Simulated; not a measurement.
# Simulated STM of Rh(211), part 2 of 3

Wanted: filled- and empty-state images of Rh(211).

Plane-wave DFT, PBE, built-in PAW (the session's first sound run).

So far. Step 2 (Relaxing the slab): The work function of the upper face is 4.87 eV.

## Step 3: Band densities for the images

This step: plane-wave DFT, PBE, built-in PAW; Tersoff-Hamann images.

In the Tersoff-Hamann model the current follows the density of the states between the Fermi level and the bias, at the tip's place. That density is a faint tail, so the mesh is dense, empty bands are added and converged tightly, and narrow windows give the spectrum.

The input, input.yaml:

```yaml
crystal:
  lattice:
    - [2.68700577, 0.0, 0.0]
    - [0.0, 6.58179307, 0.0]
    - [0.0, 0.0, 25.5323892707]
  atoms:
    - { symbol: Rh, position: [0.5, 0.0, 0.3329104813] }
    - { symbol: Rh, position: [0.0, 0.66666667, 0.3632903938] }
    - { symbol: Rh, position: [0.5, 0.33333333, 0.3936703063] }
    - { symbol: Rh, position: [0.0, 0.0, 0.4240502188] }
    - { symbol: Rh, position: [0.5, 0.6627436009, 0.4547089325] }
    - { symbol: Rh, position: [0.0, 0.3295824721, 0.4855133678] }
    - { symbol: Rh, position: [0.5, -0.0011601691, 0.5159671336] }
    - { symbol: Rh, position: [0.0, 0.6672594746, 0.5451813323] }
    - { symbol: Rh, position: [0.5, 0.3293497126, 0.5763206059] }
    - { symbol: Rh, position: [0.0, -0.0050324037, 0.6101731923] }
    - { symbol: Rh, position: [0.5, 0.6628267782, 0.6361531338] }
    - { symbol: Rh, position: [0.0, 0.3342775161, 0.6648727374] }
kpoints:
  mp_grid: { grid: [22, 10, 1] }
hamiltonian:
  xc: pbe
scf:
  occupations: { method: fermi_dirac, width: 0.05 }
  convergence: { dr2_threshold: 1.0e-09 }
  n_extra_bands: 25
efield:
  axis: 3
  dipole_correction: true
  ramp_position: 0.97
  ramp_width: 0.06
output:
  band_densities:
    - { e_range: [-0.2, 0] }
    - { e_range: [-0.7, 0] }
    - { e_range: [-1.5, 0] }
    - { e_range: [0, 0.2] }
    - { e_range: [0, 0.7] }
    - { e_range: [0, 1.5] }
    - { e_range: [-2.0, -1.8] }
    - { e_range: [-1.8, -1.6] }
    - { e_range: [-1.6, -1.4] }
    - { e_range: [-1.4, -1.2] }
    - { e_range: [-1.2, -1.0] }
    - { e_range: [-1.0, -0.8] }
    - { e_range: [-0.8, -0.6] }
    - { e_range: [-0.6, -0.4] }
    - { e_range: [-0.4, -0.2] }
    - { e_range: [0.2, 0.4] }
    - { e_range: [0.4, 0.6] }
    - { e_range: [0.6, 0.8] }
    - { e_range: [0.8, 1.0] }
    - { e_range: [1.0, 1.2] }
    - { e_range: [1.2, 1.4] }
    - { e_range: [1.4, 1.6] }
    - { e_range: [1.6, 1.8] }
    - { e_range: [1.8, 2.0] }
  band_residual_tolerance: 0.0001
  dos: { projected: true, e_range: [-5, 4] }
  write_potential: true
  write_density: true
  volumetric_format: npy
```

Run with:

```sh
dft run input.yaml --threads 4 --pin off --max-ram 6144MiB --backend cpu --events-out ev --progress --plain --runs-dir out
```

Numbers of over 12 decimals in the logs are rounded to 6 here.

What it wrote:

```text
[...]
Crystal: 12 atoms, lattice volume = 451.548 Å³
Basis set: ecut = 420 eV, 8817 PW (Γ)
Bands: 127, of which v1, the nominal top of the filled ones, is band 102 counted from 1 (101 counted from 0)
Symmetry: 2 space group operations
[...]
k-points: 72 of 220 (time reversal used)
[...]
SCF iter   1: F=—  HF=-76829.475811 eV  |F-HF|=—  |Δ(HF+E_count)|=         —  Δρ=6.50e-3  dr2=5.68e-1  ethr=1.77e-3  p=-0.006 e·Å  D=-2.56e-3 V/Å  ΔV_dip=0.07 eV  dr2_dipole=8.87e-3  V_vac-E_F(+/−)=4.72/4.66 eV  ⟨swp⟩=8.2  Hψ=42316  notcnv=0  defer=417
[...]
SCF iter  11: F=-76829.463660 eV  HF=-76829.463660 eV  |F-HF|=2.91e-11  |Δ(HF+E_count)|=   1.00e-9  Δρ=1.67e-7  dr2=1.51e-10  ethr=1.00e-12  p=-0.003 e·Å  D=-1.32e-3 V/Å  ΔV_dip=0.03 eV  dr2_dipole=1.46e-12  V_vac-E_F(+/−)=4.87/4.84 eV  ⟨swp⟩=19.8  Hψ=34676  notcnv=0
SCF 1 converged in 11 iterations: F = -76829.463660 eV  dr2 = 1.51e-10
[...]
NSCF: frozen V_eff on 22 k-points
efield: sawtooth ramp at fractional position 0.9700 (kept from the solve that this one continues, or follows in the run), width 0.0600; the density the first Hamiltonian is built on has a dipole p = -0.003 e·Å; the dipole correction subtracts the counter field D = -1.32e-3 V/Å, which shifts the + side's vacuum level by +0.03 eV against the − side's; the planar-averaged density in the ramp window peaks in size at 2.2e-6 e/Å³
WARN: The output density's exchange-correlation potential varies sharply where the density is thin. Do not read a vacuum level from v_tot or v_xc, or from such a field of the output density. On a cell that repeats whose density bears no net charge and no dipole along the vacuum's axis use v_es (v_loc + v_h of the components); under efield.dipole_correction with no amplitude use v_es + v_field, which holds any externa [...]
SCF converged after 11 iterations
Free energy (F): -76829.463660 eV
[...]
Internal energy: -76829.312746 eV  (E = F + TS)
E sigma→0 (E₀):  -76829.388203 eV
Entropy (-TS):   -0.150914 eV (-12.576 meV/atom)
Fermi energy:    5.085590 eV
Dipole field:    D = -0.001319 V/Å  (p = -0.003293 e·Å, saw-weighted, corrected)
Work function:   Φ+ = 4.8735 eV   Φ− = 4.8398 eV
[...]
--- Band table (eV; the first three rows and the last of 72) ---
  k-point 0: bands = [... 98 lower, 4.5256, 4.6421, 4.7008, 4.7875, 4.8164, 4.9838, 5.1607, 5.3151, ... 21 higher]
  k-point 1: bands = [... 98 lower, 4.4855, 4.6398, 4.7543, 4.7871, 4.9513, 5.0049, 5.1818, 5.3023, ... 21 higher]
  k-point 2: bands = [... 98 lower, 4.5003, 4.7401, 4.7803, 4.8698, 4.9262, 5.0304, 5.2040, 5.2583, ... 21 higher]
  k-point 71: bands = [... 98 lower, 5.3531, 5.3550, 5.6105, 5.6177, 5.7005, 5.7178, 5.8536, 5.8675, ... 21 higher]
--- Band densities, each state counted as filled ---
  window                                       electrons  max residual (eV)  cut levels
  e_range: [-0.2, 0]                            3.845455             3.2e-6           0
  e_range: [-0.7, 0]                           14.236364             3.2e-6           0
  e_range: [-1.5, 0]                           29.336364             3.2e-6           0
  e_range: [0, 0.2]                             3.818182             1.6e-5           0
  e_range: [0, 0.7]                            14.900000             4.1e-5           0
  e_range: [0, 1.5]                            20.390909             4.3e-5           0
  e_range: [-2, -1.8]                           3.472727             2.5e-6           0
  e_range: [-1.8, -1.6]                         3.845455             2.5e-6           0
  e_range: [-1.6, -1.4]                         4.218182             2.6e-6           0
  e_range: [-1.4, -1.2]                         3.572727             2.6e-6           0
  e_range: [-1.2, -1]                           3.881818             2.6e-6           0
  e_range: [-1, -0.8]                           3.554545             2.5e-6           0
  e_range: [-0.8, -0.6]                         3.818182             2.5e-6           0
  e_range: [-0.6, -0.4]                         4.400000             2.6e-6           0
  e_range: [-0.4, -0.2]                         3.918182             2.6e-6           0
  e_range: [0.2, 0.4]                           4.818182             1.9e-5           0
  e_range: [0.4, 0.6]                           4.472727             4.1e-5           0
  e_range: [0.6, 0.8]                           3.809091             4.3e-5           0
  e_range: [0.8, 1]                             1.763636             3.8e-5           0
  e_range: [1, 1.2]                             0.618182             3.5e-5           0
  e_range: [1.2, 1.4]                           0.654545             3.1e-5           0
  e_range: [1.4, 1.6]                           0.654545             1.8e-5           0
  e_range: [1.6, 1.8]                           0.700000             2.7e-5           0
  e_range: [1.8, 2]                             0.654545             2.4e-5           0
```

It took 3.9 min on 4 threads of Arm Neoverse V2, shared host; peak memory 4.2 GiB.

In the SCF lines HF is the Harris–Foulkes energy and dr2 the Hartree energy of the density residual, in eV; the loop may stop once dr2 is under the threshold and the program's other checks hold. Hψ counts applications of the Hamiltonian.

This step gave:

```
energy at zero smearing        : -76829.3882 eV
work function, upper face      : 4.873 eV
work function, lower face      : 4.840 eV
dipole along the normal        : -0.003293 e·Å
decay constant at -0.2 V       : 1.207 Å⁻¹
decay constant at -0.7 V       : 1.238 Å⁻¹
decay constant at -1.5 V       : 1.258 Å⁻¹
decay constant at +0.2 V       : 1.181 Å⁻¹
decay constant at +0.7 V       : 1.131 Å⁻¹
decay constant at +1.5 V       : 1.082 Å⁻¹
step between the vacuum levels : 0.03369 eV
```

Tip height over the top atom over a1 and a2. Constant current at the density 2.237e-04 e/Å^3, sample bias +0.7 V.

Values in Å, 12 rows by 16 columns, each cell a mean:
```
2.38 2.38 2.38 2.37 2.37 2.37 2.37 2.37 2.37 2.37 2.37 2.37 2.37 2.37 2.38 2.38
2.30 2.30 2.31 2.32 2.33 2.34 2.34 2.35 2.35 2.35 2.34 2.34 2.33 2.32 2.31 2.30
2.43 2.44 2.44 2.45 2.46 2.47 2.48 2.49 2.49 2.49 2.48 2.47 2.46 2.45 2.44 2.43
2.63 2.63 2.63 2.64 2.64 2.64 2.65 2.65 2.65 2.65 2.65 2.64 2.64 2.64 2.63 2.63
2.86 2.86 2.86 2.86 2.85 2.85 2.84 2.84 2.84 2.84 2.84 2.85 2.85 2.86 2.86 2.86
3.09 3.09 3.09 3.08 3.07 3.06 3.05 3.04 3.04 3.04 3.05 3.06 3.07 3.08 3.09 3.09
3.26 3.25 3.25 3.24 3.23 3.22 3.21 3.20 3.20 3.20 3.21 3.22 3.23 3.24 3.25 3.26
3.33 3.33 3.32 3.31 3.30 3.29 3.28 3.28 3.28 3.28 3.28 3.29 3.31 3.31 3.32 3.33
3.31 3.30 3.30 3.29 3.28 3.27 3.26 3.26 3.25 3.26 3.26 3.27 3.28 3.29 3.30 3.30
3.18 3.18 3.17 3.16 3.15 3.14 3.13 3.13 3.13 3.13 3.14 3.14 3.15 3.16 3.17 3.18
2.94 2.94 2.93 2.93 2.92 2.91 2.90 2.89 2.89 2.89 2.90 2.91 2.92 2.93 2.94 2.94
2.61 2.61 2.60 2.60 2.59 2.58 2.57 2.57 2.57 2.57 2.57 2.58 2.59 2.60 2.60 2.61
```
Columns: a1 from 0 to 0.944; rows upwards: a2 from 0 to 0.978.

Tip height over the top atom over a1 and a2. Constant current at the density 2.436e-06 e/Å^3, sample bias +0.7 V.

Values in Å, 12 rows by 16 columns, each cell a mean:
```
4.71 4.71 4.71 4.71 4.71 4.71 4.71 4.71 4.71 4.71 4.71 4.71 4.71 4.71 4.71 4.71
4.64 4.64 4.64 4.64 4.64 4.64 4.64 4.63 4.63 4.63 4.64 4.64 4.64 4.64 4.64 4.64
4.68 4.68 4.68 4.68 4.68 4.68 4.68 4.68 4.68 4.68 4.68 4.68 4.68 4.68 4.68 4.68
4.81 4.81 4.81 4.81 4.81 4.81 4.81 4.81 4.81 4.81 4.81 4.81 4.81 4.81 4.81 4.81
4.96 4.96 4.96 4.96 4.95 4.95 4.95 4.95 4.95 4.95 4.95 4.95 4.95 4.96 4.96 4.96
5.08 5.08 5.08 5.08 5.08 5.08 5.08 5.08 5.08 5.08 5.08 5.08 5.08 5.08 5.08 5.08
5.17 5.17 5.17 5.17 5.17 5.16 5.16 5.16 5.16 5.16 5.16 5.16 5.17 5.17 5.17 5.17
5.20 5.20 5.20 5.20 5.20 5.20 5.20 5.20 5.20 5.20 5.20 5.20 5.20 5.20 5.20 5.20
5.18 5.18 5.18 5.18 5.18 5.18 5.18 5.18 5.18 5.18 5.18 5.18 5.18 5.18 5.18 5.18
5.11 5.11 5.11 5.11 5.11 5.11 5.11 5.11 5.11 5.11 5.11 5.11 5.11 5.11 5.11 5.11
4.99 4.99 4.99 4.98 4.98 4.98 4.98 4.98 4.98 4.98 4.98 4.98 4.98 4.98 4.99 4.99
4.83 4.83 4.83 4.82 4.82 4.82 4.82 4.82 4.82 4.82 4.82 4.82 4.82 4.82 4.83 4.83
```
Columns: a1 from 0 to 0.944; rows upwards: a2 from 0 to 0.978.

Tip height over the top atom over a1 and a2. Constant current at the density 4.612e-04 e/Å^3, sample bias +1.5 V.

Ten even steps from '0' (2.36 Å) to '9' (3.32 Å):
```
111111111111111111
000000000000000000
000000000000000000
000000000000000000
000011111111111000
111111222222211111
222222222222222222
333333333333333333
555555555555555555
666666666666666666
777777777777777777
888888888888888888
999999888888899999
999999999999999999
999999999999999999
999999999999999999
999999999999999999
999888888888888899
888887777777778888
777666666666666677
555555555555555555
443333333333333334
222222222222222222
```
Columns: a1 from 0 to 0.944; rows upwards: a2 from 0 to 0.978.

Tip height over the top atom over a1 and a2. Constant current at the density 1.865e-04 e/Å^3, sample bias -0.7 V.

Ten even steps from '0' (2.26 Å) to '9' (3.30 Å):
```
222111111111111122
000000000000000000
000000000000000000
000000000000000000
011111111111111111
122222222222222222
333333333333333333
444444444444444444
555555555555555555
666666666666666666
777777777777777777
888888888888888888
999999999999999999
999999999999999999
999999999999999999
999999999999999999
999999999999999999
999999999999999999
888888888888888888
777777777777777777
666666555555566666
444444444444444444
222222222222222222
```
Columns: a1 from 0 to 0.944; rows upwards: a2 from 0 to 0.978.

Density over a1 and a2. Constant height 5 Å over the top atom, sample bias -0.2 V.

Ten even steps from '_' (1.76 × 1e-7 e/Å³) to '@' (6.83 × 1e-7 e/Å³):
```
....................................
____________________________________
____________________________________
____________________________________
____________________________________
____________________________________
....................................
::::::::::::::::::::::::::::::::::::
------------------------------------
============++++++++++++++==========
************************************
####################################
%%%%%%%%%%%%%%%%%%%%%%%%%%%%%%%%%%%%
@@@@@@@@@@@@@@@@@@@@@@@@@@@@@@@@@@@@
@@@@@@@@@@@@@@@@@@@@@@@@@@@@@@@@@@@@
@@@@@@@@@@@@@@@@@@@@@@@@@@@@@@@@@@@@
@@@@@@@@@@@@@@@@@@@@@@@@@@@@@@@@@@@@
%%%%%%%%%%%%%%%%%%%%%%%%%%%%%%%%%%%%
############**************##########
++++++++++++++++++++++++++++++++++++
====================================
::::::::::::::::::::::::::::::::::::
....................................
```
Columns: a1 from 0 to 0.944; rows upwards: a2 from 0 to 0.978.

Table of local density of states 4 A over the top atom by energy, zero at the Fermi level; values in e/(Å³ eV):

```tsv
energy (eV)	mean over the cell	over Rh (atom 12)
-1.90	2.7e-6	4.6e-6
-1.70	4.3e-6	6.9e-6
-1.50	6.9e-6	1.0e-5
-1.30	6.7e-6	9.4e-6
-1.10	5.6e-6	9.4e-6
-0.90	1.0e-5	1.7e-5
-0.70	1.4e-5	2.4e-5
-0.50	2.4e-5	4.8e-5
-0.30	2.4e-5	4.6e-5
-0.10	2.3e-5	4.3e-5
0.10	2.5e-5	4.8e-5
0.30	3.4e-5	6.5e-5
0.50	2.8e-5	5.2e-5
0.70	4.4e-5	7.8e-5
0.90	4.9e-5	8.4e-5
1.10	2.5e-5	4.1e-5
1.30	4.5e-5	7.6e-5
1.50	3.1e-5	5.4e-5
1.70	9.8e-5	1.7e-4
1.90	1.4e-4	2.4e-4
```

States from -1.5 to 0 eV. The planar mean of the window's density by height over the top atom:

```tsv
height over the top atom (Å)	planar mean of the window's density (e/Å³)
1.50	0.0109
1.75	0.00596
2.00	0.00322
2.25	0.00174
2.50	9.4e-4
2.75	5.1e-4
3.00	2.7e-4
3.25	1.5e-4
3.50	7.9e-5
3.75	4.2e-5
4.00	2.2e-5
4.25	1.2e-5
4.50	6.4e-6
4.75	3.4e-6
5.00	1.8e-6
5.25	9.6e-7
5.50	5.1e-7
5.75	2.7e-7
6.00	1.5e-7
6.25	7.8e-8
6.50	4.2e-8
6.75	2.2e-8
7.00	1.2e-8
```

Projected DOS per atom over height of the atomic layer and energy from the Fermi level. Layers: Rh Rh Rh Rh Rh Rh Rh Rh Rh Rh Rh Rh from below.

Values in states/eV, 22 rows by 12 columns, each cell a mean:
```
0.17 0.17 0.16 0.19 0.17 0.15 0.16 0.17 0.18 0.16 0.17 0.17
0.22 0.22 0.18 0.22 0.20 0.16 0.16 0.20 0.23 0.18 0.22 0.22
0.25 0.24 0.20 0.23 0.21 0.21 0.20 0.21 0.23 0.19 0.23 0.25
0.25 0.23 0.20 0.23 0.20 0.20 0.20 0.20 0.22 0.20 0.23 0.25
0.29 0.26 0.23 0.23 0.20 0.21 0.21 0.20 0.23 0.23 0.25 0.29
0.31 0.27 0.23 0.23 0.20 0.21 0.21 0.20 0.23 0.23 0.27 0.31
0.31 0.29 0.25 0.23 0.21 0.21 0.21 0.22 0.23 0.26 0.29 0.31
0.85 0.77 0.92 0.70 0.70 0.72 0.70 0.70 0.74 0.96 0.82 0.93
1.72 1.80 1.75 1.89 1.94 2.03 1.99 1.94 1.92 1.67 1.77 1.75
2.06 1.85 1.58 1.68 1.60 1.42 1.50 1.62 1.58 1.62 1.78 1.89
2.55 2.01 1.69 1.38 1.22 1.14 1.16 1.22 1.40 1.78 1.85 2.45
2.12 1.89 1.56 1.29 1.32 1.25 1.28 1.31 1.33 1.62 1.85 2.00
2.37 1.59 1.54 1.14 1.27 1.42 1.47 1.30 1.12 1.55 1.50 2.08
2.54 1.65 1.75 1.37 1.33 1.25 1.27 1.30 1.37 1.83 1.59 2.33
2.13 1.83 1.69 1.22 1.26 1.15 1.10 1.25 1.21 1.65 1.75 2.04
2.04 2.17 1.85 1.55 1.50 1.60 1.72 1.49 1.40 1.94 2.23 2.18
1.72 1.84 2.15 1.77 2.04 2.21 2.18 2.04 1.77 2.08 1.72 1.69
1.41 1.65 1.52 1.34 1.47 1.50 1.57 1.50 1.29 1.61 1.64 1.42
1.33 1.57 1.40 1.41 1.49 1.44 1.42 1.50 1.34 1.42 1.57 1.39
0.95 1.19 1.23 1.29 0.99 1.14 1.17 1.02 1.24 1.16 1.13 1.01
1.03 1.41 1.42 1.81 1.37 1.13 1.20 1.31 1.76 1.37 1.40 1.08
0.61 1.24 1.45 2.03 1.80 1.44 1.54 1.69 1.93 1.38 1.46 0.85
```
Columns: height of the atomic layer (Å) from 8.5 to 17.0 (not evenly spaced); rows upwards: energy from the Fermi level (eV) from -4.97 to 3.92.

Band density in the cb plane at fractional x = 0.000, with atoms of Rh within 0.2 Å of it.

Ten steps, logarithmic in the rise over the least value, from '0' (0.00 Å⁻³) to '9' (0.29 Å⁻³), each cell a mean:
```
00012222112577875111110157888632100000000000
00011221111346653001110135765421000000000000
00001122222223321000122223442211000000000000
00001123555420110001344421111111000000000000
00001236777740011102576642111111100000000000
00001247899851111102688752112221100000000000
00001246888741111101577752122221100000000000
00000135666531011001355541111111110000000000
00000123333310001111123220001122221000000000
00000011111110013443200110013555432100000000
00000000111111135765310011026887752100000000
00000000111111136886411111036999753100000000
00000000011111125777521111026889753100000000
00000111111111124556310111014667643100000000
00001121111122222333200011221234432100000000
00012222111245532111100024553223221000000000
00012332212466763101110146776432110000000000
00012332213588885111110269998642100000000000
```
Columns run along c (16.0 Å, from fractional 0.23 to 0.86 of the cell), rows up along b (6.6 Å). Atoms in or near the plane, at fractional coordinates: Rh at (0.36, 0.67), Rh at (0.42, 0.00), Rh at (0.49, 0.33), Rh at (0.55, 0.67), Rh at (0.61, 0.99), Rh at (0.66, 0.33).

Band density in the cb plane at fractional x = 0.000, with atoms of Rh within 0.2 Å of it.

Ten steps, logarithmic in the rise over the least value, from '0' (0.0 Å⁻³) to '9' (1.1 Å⁻³), each cell a mean:
```
00012222112468874111110147888531000000000000
00011221111356653101111135665421000000000000
00001111222223321000122223433211000000000000
00001123455420111001345432111111000000000000
00001235777631011112577642111111100000000000
00001246899741011112678752112221100000000000
00001236888741111102577752112221110000000000
00000135666531011001356541011111110000000000
00000123333310011111223320001222221000000000
00000011211110013444211110013555532100000000
00000001111111125666310111026887742100000000
00000000112211136786421111136999753100000000
00000000111111125777521111026889853100000000
00000111111111124665310111014667642100000000
00001111111122222333200011212334432100000000
00011222111245542111100124553222221000000000
00012232212477763101110147775432110000000000
00012232212478874111110258987532100000000000
```
Columns run along c (16.0 Å, from fractional 0.23 to 0.86 of the cell), rows up along b (6.6 Å). Atoms in or near the plane, at fractional coordinates: Rh at (0.36, 0.67), Rh at (0.42, 0.00), Rh at (0.49, 0.33), Rh at (0.55, 0.67), Rh at (0.61, 0.99), Rh at (0.66, 0.33).

Band density in the cb plane at fractional x = 0.000, with atoms of Rh within 0.2 Å of it.

Ten steps, logarithmic in the rise over the least value, from '0' (0.0 Å⁻³) to '9' (2.0 Å⁻³), each cell a mean:
```
00012232212467875212211247888531100000000000
00011222111355664111111135666421000000000000
00001122222223332101222223443221000000000000
00001123455421111102455532222221100000000000
00001235778631112113677742112221100000000000
00001246899741122113688752122222100000000000
00000236888741122112578862122222110000000000
00000134676531111112466642111122110000000000
00000123444321012222233321012223221000000000
00000012222211124444211111024555532100000000
00000001122221136776311111136888742100000000
00000001122221136886421222136999753100000000
00000001122221135788532222126889853100000000
00000111112221124666421121114667642100000000
00001122111122223333210112222344431000000000
00011222211245442111110124553332211000000000
00012233212477663111111247775432110000000000
00012333222478874212211258987532100000000000
```
Columns run along c (16.0 Å, from fractional 0.23 to 0.86 of the cell), rows up along b (6.6 Å). Atoms in or near the plane, at fractional coordinates: Rh at (0.36, 0.67), Rh at (0.42, 0.00), Rh at (0.49, 0.33), Rh at (0.55, 0.67), Rh at (0.61, 0.99), Rh at (0.66, 0.33).

By hand: a state at energy E under a flat barrier decays with κ = 0.512 √(barrier in eV) Å⁻¹. For the window at +0.2 V the mean barrier is 4.87 − (+0.10) = 4.77 eV, so κ = 1.12 Å⁻¹ for states at the zone centre; the fit gives 1.18 Å⁻¹. It is larger, as for states with momentum along the surface, which decay faster.

Over the biases and setpoints the corrugation runs from 0.54 to 1.1 Å.

[end of part 2 of 3]

[Logs are printed without paths, hosts, clocks, repeated set-up lines and the standing remarks that a program may print on its own settings, such as how far it seeks lower states.]

[Hosts, paths, dates, database ids (printed as entryN), source tags and the programs' standing remarks are cut or masked in the printed files.]
